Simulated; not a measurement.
# Simulated STM of W(110)-(rectangular two-atom cell)-N, top site, part 2 of 3

Wanted: filled- and empty-state images of W(110)-(rectangular two-atom cell)-N, top site.

Plane-wave DFT, PBE-D3(BJ), built-in PAW (the session's first sound run).

So far. Step 2 (Relaxing the slab): The work function of the upper face is 7.20 eV.

## (3) Images and spectra

This step: plane-wave DFT, PBE-D3(BJ), built-in PAW; Tersoff-Hamann images.

In the Tersoff-Hamann model the current follows the density of the states between the Fermi level and the bias, at the tip's place. That density is a faint tail, so the mesh is dense, empty bands are added and converged tightly, and narrow windows give the spectrum.

The input, input.yaml:

```yaml
crystal:
  lattice:
    - [4.4689148571, 0.0, 0.0]
    - [0.0, 3.16, 0.0]
    - [0.0, 0.0, 26.079515379]
  atoms:
    - { symbol: W, position: [0.0, 0.0, 0.3259263018] }
    - { symbol: W, position: [0.5, 0.5, 0.3259263018] }
    - { symbol: W, position: [0.0, 0.5, 0.4116049425] }
    - { symbol: W, position: [0.5, 0.0, 0.4116049425] }
    - { symbol: W, position: [0.0, 0.0, 0.4993275079] }
    - { symbol: W, position: [0.5, 0.5, 0.4952236046] }
    - { symbol: W, position: [0.0, 0.5, 0.5826392964] }
    - { symbol: W, position: [0.5, 0.0, 0.5855108961] }
    - { symbol: "N", position: [0.5, 0.0, 0.6529587632] }
kpoints:
  mp_grid: { grid: [14, 20, 1] }
hamiltonian:
  xc: pbe
  dispersion: d3bj
scf:
  occupations: { method: fermi_dirac, width: 0.05 }
  convergence: { dr2_threshold: 1.0e-09 }
  n_extra_bands: 20
efield:
  axis: 3
  dipole_correction: true
  ramp_position: 0.97
  ramp_width: 0.06
output:
  band_densities:
    - { e_range: [-0.05, 0] }
    - { e_range: [-0.4, 0] }
    - { e_range: [-1.2, 0] }
    - { e_range: [0, 0.05] }
    - { e_range: [0, 0.4] }
    - { e_range: [0, 1.2] }
    - { e_range: [-2.0, -1.8] }
    - { e_range: [-1.8, -1.6] }
    - { e_range: [-1.6, -1.4] }
    - { e_range: [-1.4, -1.2] }
    - { e_range: [-1.2, -1.0] }
    - { e_range: [-1.0, -0.8] }
    - { e_range: [-0.8, -0.6] }
    - { e_range: [-0.6, -0.4] }
    - { e_range: [-0.4, -0.2] }
    - { e_range: [-0.2, 0.0] }
    - { e_range: [0.0, 0.2] }
    - { e_range: [0.2, 0.4] }
    - { e_range: [0.4, 0.6] }
    - { e_range: [0.6, 0.8] }
    - { e_range: [0.8, 1.0] }
    - { e_range: [1.0, 1.2] }
    - { e_range: [1.2, 1.4] }
    - { e_range: [1.4, 1.6] }
    - { e_range: [1.6, 1.8] }
    - { e_range: [1.8, 2.0] }
  band_residual_tolerance: 0.0001
  dos: { projected: true, e_range: [-5, 4] }
  write_potential: true
  write_density: true
  volumetric_format: npy
```

Started as:

```sh
$ dft run input.yaml --threads 2 --pin off --max-ram 3072MiB --backend cpu --events-out ev --progress --plain --runs-dir out
```

Numbers of over 12 decimals in the logs are rounded to 6 here.

The program printed:

```text
[...]
Crystal: 9 atoms, lattice volume = 368.289 Å³
Basis set: ecut = 420 eV, 7195 PW (Γ)
Bands: 79, of which v1, the nominal top of the filled ones, is band 59 counted from 1 (58 counted from 0)
Symmetry: 4 space group operations
[...]
k-points: 88 of 280
[...]
SCF iter   1: F=—  HF=-83460.228939 eV  |F-HF|=—  |Δ(HF+E_count)|=         —  Δρ=9.80e-3  dr2=2.84e0  ethr=1.77e-3  p=-0.148 e·Å  D=-7.26e-2 V/Å  ΔV_dip=1.89 eV  dr2_dipole=1.13e0  V_vac-E_F(+/−)=7.00/5.10 eV  ⟨swp⟩=8.6  Hψ=32726  notcnv=0  defer=410
[...]
SCF iter  11: F=-83460.103992 eV  HF=-83460.103992 eV  |F-HF|=1.60e-10  |Δ(HF+E_count)|=  9.75e-10  Δρ=1.32e-7  dr2=1.67e-10  ethr=1.00e-12  p=-0.177 e·Å  D=-8.70e-2 V/Å  ΔV_dip=2.27 eV  dr2_dipole=3.32e-12  V_vac-E_F(+/−)=7.20/4.93 eV  ⟨swp⟩=2.8  Hψ=12756  notcnv=0
SCF 1 converged in 11 iterations: F = -83460.103992 eV  dr2 = 1.67e-10
[...]
NSCF: frozen V_eff on 4 k-points
efield: sawtooth ramp at fractional position 0.9700 (kept from the solve that this one continues, or follows in the run), width 0.0600; the density the first Hamiltonian is built on has a dipole p = -0.177 e·Å; the dipole correction subtracts the counter field D = -8.70e-2 V/Å, which shifts the + side's vacuum level by +2.27 eV against the − side's; the planar-averaged density in the ramp window peaks in size at 1.0e-6 e/Å³
[...]
SCF converged after 11 iterations
Free energy (F): -83460.103992 eV
[...]
Internal energy: -83460.053322 eV  (E = F + TS)
E sigma→0 (E₀):  -83460.078657 eV
Entropy (-TS):   -0.050669 eV (-5.630 meV/atom)
Fermi energy:    4.078878 eV
Dipole field:    D = -0.087004 V/Å  (p = -0.177078 e·Å, saw-weighted, corrected)
Work function:   Φ+ = 7.1966 eV   Φ− = 4.9275 eV
[...]
--- Band table (eV; the first three rows and the last of 88) ---
  k-point 0: bands = [... 55 lower, 3.5711, 3.8134, 4.1408, 4.8115, 5.0613, 5.3256, 5.3663, 5.5150, ... 16 higher]
  k-point 1: bands = [... 55 lower, 3.5680, 3.7679, 4.1822, 4.7392, 5.0843, 5.3233, 5.3512, 5.6022, ... 16 higher]
  k-point 2: bands = [... 55 lower, 3.4678, 3.7442, 4.1602, 4.5690, 5.1556, 5.1913, 5.5036, 5.7930, ... 16 higher]
  k-point 87: bands = [... 55 lower, 4.1584, 4.8981, 5.1831, 5.4918, 5.7878, 5.9277, 6.0070, 6.1051, ... 16 higher]
--- Band densities, each state counted as filled ---
  window                                       electrons  max residual (eV)  cut levels
  e_range: [-0.05, 0]                           0.200000             2.9e-6           0
  e_range: [-0.4, 0]                            2.514286             3.4e-6           0
  e_range: [-1.2, 0]                            7.764286             3.4e-6           0
  e_range: [0, 0.05]                            0.400000             8.2e-6           0
  e_range: [0, 0.4]                             2.357143             5.0e-5           0
  e_range: [0, 1.2]                             7.792857             5.0e-5           0
  e_range: [-2, -1.8]                           2.678571             2.4e-6           0
  e_range: [-1.8, -1.6]                         2.292857             2.7e-6           0
  e_range: [-1.6, -1.4]                         1.985714             3.1e-6           0
  e_range: [-1.4, -1.2]                         1.878571             2.8e-6           0
  e_range: [-1.2, -1]                           1.321429             3.2e-6           0
  e_range: [-1, -0.8]                           1.535714             3.3e-6           0
  e_range: [-0.8, -0.6]                         1.435714             3.4e-6           0
  e_range: [-0.6, -0.4]                         0.957143             3.1e-6           0
  e_range: [-0.4, -0.2]                         1.350000             3.1e-6           0
  e_range: [-0.2, 0]                            1.164286             3.4e-6           0
  e_range: [0, 0.2]                             1.328571             4.5e-5           0
  e_range: [0.2, 0.4]                           1.028571             5.0e-5           0
  e_range: [0.4, 0.6]                           1.314286             3.9e-5           0
  e_range: [0.6, 0.8]                           1.357143             4.2e-5           0
  e_range: [0.8, 1]                             1.342857             4.0e-5           0
  e_range: [1, 1.2]                             1.421429             3.7e-5           0
  e_range: [1.2, 1.4]                           1.550000             4.3e-5           0
  e_range: [1.4, 1.6]                           1.457143             3.6e-5           0
  e_range: [1.6, 1.8]                           1.942857             3.7e-5           0
  e_range: [1.8, 2]                             1.992857             3.4e-5           0
```

Elapsed: 6.5 min, on 2 threads of Arm Neoverse N1, shared host; peak memory 2.5 GiB; 13 min of CPU time.

This step gave:

```yaml
energy_at_zero_smearing: -83460.0787 eV
work_function_upper_face: 7.197 eV
work_function_lower_face: 4.928 eV
dipole_along_the_normal: -0.1771 e·Å
decay_constant_at_minus_0p05_v: 1.747 Å⁻¹
decay_constant_at_minus_0p4_v: 1.628 Å⁻¹
decay_constant_at_minus_1p2_v: 1.568 Å⁻¹
decay_constant_at_plus_0p05_v: 1.509 Å⁻¹
decay_constant_at_plus_0p4_v: 1.519 Å⁻¹
decay_constant_at_plus_1p2_v: 1.455 Å⁻¹
step_between_the_vacuum_levels: 2.269 eV
```

Tip height over the top atom over a1 and a2. Constant current at the density 1.722e-08 e/Å^3, sample bias +0.05 V.

Ten even steps from '_' (3.79 Å) to '@' (4.18 Å):
```
......::--==++**####%%@@@@@@@@@@@@@@@@@@%%####**++==--::....
......::--==++**####%%%%@@@@@@@@@@@@@@%%%%####**++==--::....
......::--==++++**##%%%%@@@@@@@@@@@@@@%%%%##**++++==--::....
__....::----==++**####%%%%%%@@@@@@%%%%%%####**++==----::....
____..::::--==++****####%%%%%%%%%%%%%%####****++==--::::..__
____....::--====++****######%%%%%%######****++====--::....__
______..::::--==++++****##############****++++==--::::..____
______....::----==++++******************++++==----::....____
______....::::--====++++++**********++++++====--::::....____
________....::----====++++++++++++++++++====----::....______
________....::::--======++++++++++++++======--::::....______
________....::::----====++++++++++++++====----::::....______
________....::::--======++++++++++++++======--::::....______
________....::----====++++++++++++++++++====----::....______
______....::::--====++++++**********++++++====--::::....____
______....::----==++++******************++++==----::....____
______..::::--==++++****##############****++++==--::::..____
____....::--====++****######%%%%%%######****++====--::....__
____..::::--==++****####%%%%%%%%%%%%%%####****++==--::::..__
__....::----==++**####%%%%%%@@@@@@%%%%%%####**++==----::....
......::--==++++**##%%%%@@@@@@@@@@@@@@%%%%##**++++==--::....
......::--==++**####%%%%@@@@@@@@@@@@@@%%%%####**++==--::....
......::--==++**####%%@@@@@@@@@@@@@@@@@@%%####**++==--::....
......::--==++**####%%@@@@@@@@@@@@@@@@@@%%####**++==--::....
```
Columns: a1 from 0 to 0.967; rows upwards: a2 from 0 to 0.958.

Tip height over the top atom over a1 and a2. Constant current at the density 1.871e-05 e/Å^3, sample bias +1.2 V.

Ten even steps from '0' (2.16 Å) to '9' (2.77 Å):
```
000123456788999999988765432100
000123456788999999988765432100
000123456788999999988765432100
000123456778899999887765432100
000123455677888888877655432100
000112345667788888776654321100
000012345567777877776554321000
000012234556677777665543221000
000011233455666766655433211000
000001223445566666554432210000
000001123345566666554332110000
000001123345556665554332110000
000001123345566666554332110000
000001223445566666554432210000
000011233455666766655433211000
000012234556677777665543221000
000012345567777877776554321000
000112345667788888776654321100
000123455677888888877655432100
000123456778899999887765432100
000123456788999999988765432100
000123456788999999988765432100
000123456788999999988765432100
000123466789999999998766432100
```
Columns: a1 from 0 to 0.967; rows upwards: a2 from 0 to 0.958.

Tip height over the top atom over a1 and a2. Constant current at the density 9.501e-09 e/Å^3, sample bias -0.05 V.

Values in Å, 12 rows by 16 columns, each cell a mean:
```
3.44 3.66 3.89 4.05 4.17 4.25 4.31 4.34 4.35 4.33 4.29 4.22 4.12 3.98 3.79 3.54
3.39 3.61 3.84 4.01 4.12 4.21 4.26 4.30 4.30 4.28 4.24 4.17 4.07 3.94 3.74 3.49
3.29 3.52 3.75 3.91 4.04 4.12 4.18 4.21 4.21 4.20 4.15 4.09 3.98 3.84 3.65 3.40
3.16 3.37 3.60 3.77 3.89 3.98 4.03 4.07 4.07 4.05 4.01 3.94 3.84 3.70 3.50 3.25
2.98 3.16 3.37 3.54 3.66 3.75 3.81 3.84 3.85 3.83 3.79 3.72 3.61 3.47 3.28 3.06
2.87 2.97 3.13 3.28 3.40 3.49 3.55 3.59 3.59 3.57 3.53 3.45 3.35 3.21 3.05 2.91
2.91 3.05 3.23 3.40 3.52 3.61 3.67 3.70 3.71 3.69 3.64 3.57 3.47 3.33 3.15 2.97
3.07 3.27 3.50 3.67 3.79 3.88 3.94 3.97 3.97 3.95 3.91 3.84 3.74 3.59 3.40 3.16
3.23 3.45 3.68 3.85 3.97 4.06 4.11 4.14 4.15 4.13 4.09 4.02 3.92 3.78 3.58 3.33
3.35 3.57 3.80 3.97 4.09 4.17 4.23 4.26 4.26 4.25 4.20 4.14 4.04 3.90 3.70 3.45
3.42 3.64 3.87 4.03 4.15 4.24 4.29 4.32 4.33 4.31 4.27 4.20 4.10 3.96 3.77 3.52
3.45 3.67 3.90 4.06 4.18 4.26 4.32 4.35 4.36 4.34 4.30 4.23 4.13 3.99 3.80 3.55
```
Columns: a1 from 0 to 0.967; rows upwards: a2 from 0 to 0.958.

Tip height over the top atom over a1 and a2. Constant current at the density 9.736e-08 e/Å^3, sample bias -0.4 V.

Ten even steps from '_' (3.63 Å) to '@' (4.26 Å):
```
::::----==++**####%%%%@@@@@@@@@@@@@@@@@@%%%%####**++==----::
::::::--==++****##%%%%@@@@@@@@@@@@@@@@@@%%%%##****++==--::::
::::::--==++++**####%%%%@@@@@@@@@@@@@@%%%%####**++++==--::::
....::--====++**####%%%%%%%%@@@@@@%%%%%%%%####**++====--::..
....::::--==++++**######%%%%%%%%%%%%%%######**++++==--::::..
......::----==++****########%%%%%%########****++==----::....
__....::::--====++++****##############****++++====--::::....
____....::::--====++++******************++++====--::::....__
______....::::--======++++++++++++++++++======--::::....____
________....::::----======++++++++++======----::::....______
________....::::::----==================----::::::....______
__________....::::------==============------::::....________
________....::::::----==================----::::::....______
________....::::----======++++++++++======----::::....______
______....::::--======++++++++++++++++++======--::::....____
____....::::--====++++******************++++====--::::....__
__....::::--====++++****##############****++++====--::::....
......::----==++****########%%%%%%########****++==----::....
....::::--==++++**######%%%%%%%%%%%%%%######**++++==--::::..
....::--====++**####%%%%%%%%@@@@@@%%%%%%%%####**++====--::..
::::::--==++++**####%%%%@@@@@@@@@@@@@@%%%%####**++++==--::::
::::::--==++****##%%%%@@@@@@@@@@@@@@@@@@%%%%##****++==--::::
::::----==++**####%%%%@@@@@@@@@@@@@@@@@@%%%%####**++==----::
::::----==++**####%%%%@@@@@@@@@@@@@@@@@@%%%%####**++==----::
```
Columns: a1 from 0 to 0.967; rows upwards: a2 from 0 to 0.958.

Density over a1 and a2. Constant height 4 Å over the top atom, sample bias +1.2 V.

Ten even steps from '0' (1.36 × 1e-7 e/Å³) to '9' (3.48 × 1e-7 e/Å³):
```
000012345678899999887654321000
000012345677899999877654321000
000012234567889998876543221000
000012234567888888876543221000
000011234566788888766543211000
000011234456777777765443211000
000011233456677777665433211000
000001223445666666654432210000
000001123345566666554332110000
000001123344556665544332110000
000001122344555555544322110000
000001122344555555544322110000
000001122344555555544322110000
000001123344556665544332110000
000001123345566666554332110000
000001223445666666654432210000
000011233456677777665433211000
000011234456777777765443211000
000011234566788888766543211000
000012234567888888876543221000
000012234567889998876543221000
000012345677899999877654321000
000012345678899999887654321000
000012345678899999887654321000
```
Columns: a1 from 0 to 0.967; rows upwards: a2 from 0 to 0.958.

The local density of states 4 A over the top atom by energy, zero at the Fermi level; values in e/(Å³ eV):

| energy (eV) | mean over the cell | over N (atom 9) | over W (atom 7) |
| --- | --- | --- | --- |
| -1.90 | 3.6e-7 | 8.4e-7 | 5.7e-8 |
| -1.70 | 3.7e-7 | 7.5e-7 | 7.0e-8 |
| -1.50 | 2.4e-7 | 4.4e-7 | 9.4e-8 |
| -1.30 | 3.1e-7 | 5.5e-7 | 1.4e-7 |
| -1.10 | 4.2e-7 | 8.3e-7 | 1.4e-7 |
| -0.90 | 1.6e-6 | 3.3e-6 | 4.7e-7 |
| -0.70 | 1.1e-6 | 2.2e-6 | 4.5e-7 |
| -0.50 | 7.0e-7 | 1.2e-6 | 3.8e-7 |
| -0.30 | 2.8e-7 | 7.0e-7 | 9.9e-8 |
| -0.10 | 2.1e-7 | 5.0e-7 | 7.4e-8 |
| -0.03 | 1.9e-7 | 7.0e-7 | 1.0e-8 |
| 0.03 | 3.4e-7 | 6.2e-7 | 2.0e-7 |
| 0.10 | 2.1e-7 | 3.9e-7 | 1.1e-7 |
| 0.30 | 1.4e-7 | 2.5e-7 | 6.9e-8 |
| 0.50 | 2.2e-7 | 3.2e-7 | 1.5e-7 |
| 0.70 | 2.8e-7 | 4.4e-7 | 1.6e-7 |
| 0.90 | 1.1e-7 | 2.0e-7 | 5.0e-8 |
| 1.10 | 1.3e-7 | 1.3e-7 | 1.4e-7 |
| 1.30 | 2.0e-7 | 1.9e-7 | 2.1e-7 |
| 1.50 | 2.7e-7 | 2.7e-7 | 2.6e-7 |
| 1.70 | 5.4e-7 | 5.4e-7 | 5.2e-7 |
| 1.90 | 4.5e-7 | 4.1e-7 | 4.1e-7 |

States from -0.05 to 0 eV. Table of planar mean of the window's density by height over the top atom:

| height over the top atom (Å) | planar mean of the window's density (e/Å³) |
| --- | --- |
| 1.50 | 5.4e-5 |
| 1.75 | 2.3e-5 |
| 2.00 | 1.0e-5 |
| 2.25 | 4.3e-6 |
| 2.50 | 1.8e-6 |
| 2.75 | 7.6e-7 |
| 3.00 | 3.2e-7 |
| 3.25 | 1.3e-7 |
| 3.50 | 5.5e-8 |
| 3.75 | 2.3e-8 |
| 4.00 | 9.5e-9 |
| 4.25 | 4.0e-9 |
| 4.50 | 1.7e-9 |
| 4.75 | 7.0e-10 |
| 5.00 | 3.0e-10 |
| 5.25 | 1.3e-10 |
| 5.50 | 5.4e-11 |
| 5.75 | 2.3e-11 |
| 6.00 | 1.0e-11 |
| 6.25 | 4.5e-12 |
| 6.50 | 2.0e-12 |
| 6.75 | 1.0e-12 |
| 7.00 | 6.3e-13 |
| 7.25 | 5.7e-13 |

Projected DOS per atom over height of the atomic layer and energy from the Fermi level. Layers: W2 W2 W2 W2 N from below.

Ten even steps from '_' (0.08 states/eV) to '@' (1.72 states/eV), each cell a mean:
```
++++++++::
**%%%%++..
##%%##**..
%%##**##::
##****++..
**##**==..
++++++==__
++----==__
**::::--..
==::::==::
**::::::::
++..--==**
##----==++
@@==++**==
%%++####**
****++**++
%%%%%%##**
++@@%%**==
..::--++==
--==--++::
++##****__
--++++--__
```
Columns: height of the atomic layer (Å) from 8.5 to 17.0 (not evenly spaced); rows upwards: energy from the Fermi level (eV) from -4.97 to 3.92.

Band density in the ca plane at fractional y = 0.000, with atoms of W and N within 0.2 Å of it.

Values in units of 1e-2 Å⁻³, 7 rows by 16 columns, each cell a mean:
```
0.4 0.3 0.0 0.0 0.2 0.2 0.0 0.1 0.0 0.0 0.0 0.0 0.0 0.0 0.0 0.0
0.2 0.1 0.1 0.0 0.1 0.2 0.1 0.1 0.0 0.0 0.0 0.0 0.0 0.0 0.0 0.0
0.2 0.1 0.1 0.2 0.1 0.3 0.1 0.1 0.3 0.5 0.1 0.0 0.0 0.0 0.0 0.0
0.2 0.2 0.2 0.3 0.2 0.3 0.1 0.2 1.0 1.6 0.1 0.0 0.0 0.0 0.0 0.0
0.2 0.1 0.1 0.1 0.1 0.2 0.1 0.1 0.2 0.2 0.0 0.0 0.0 0.0 0.0 0.0
0.3 0.1 0.0 0.0 0.1 0.2 0.1 0.1 0.0 0.0 0.0 0.0 0.0 0.0 0.0 0.0
0.4 0.3 0.0 0.0 0.1 0.2 0.0 0.0 0.0 0.0 0.0 0.0 0.0 0.0 0.0 0.0
```
Columns run along c (16.0 Å, from fractional 0.31 to 0.93 of the cell), rows up along a (4.5 Å). Atoms in or near the plane, at fractional coordinates: W at (0.33, 0.00), W at (0.41, 0.50), W at (0.50, 0.00), W at (0.59, 0.50), N at (0.65, 0.50).

Band density in the ca plane at fractional y = 0.000, with atoms of W and N within 0.2 Å of it.

Ten steps, logarithmic in the rise over the least value, from '0' (0.00 Å⁻³) to '9' (0.17 Å⁻³), each cell a mean:
```
67875311222355544323443200000000000000000000
66754222222235543323443100000000000000000000
65432233322234443234433212110000000000000000
55433334432234443234443444431000000000000000
55444445543334543245545678742100000000000000
54444565554434553145555899963100000000000000
55444555554334553145555789853100000000000000
55443445543334443235544566542000000000000000
65433334432234443234433333221000000000000000
65543223322234443334443111100000000000000000
67775212222345543323443200000000000000000000
77786311223465544323443210000000000000000000
```
Columns run along c (16.0 Å, from fractional 0.31 to 0.93 of the cell), rows up along a (4.5 Å). Atoms in or near the plane, at fractional coordinates: W at (0.33, 0.00), W at (0.41, 0.50), W at (0.50, 0.00), W at (0.59, 0.50), N at (0.65, 0.50).

[end of part 2 of 3]

[Logs are printed without paths, hosts, clocks, repeated set-up lines and the standing remarks that a program may print on its own settings, such as how far it seeks lower states.]

[Hosts, paths, dates, database ids (printed as entryN), source tags and the programs' standing remarks are cut or masked in the printed files.]
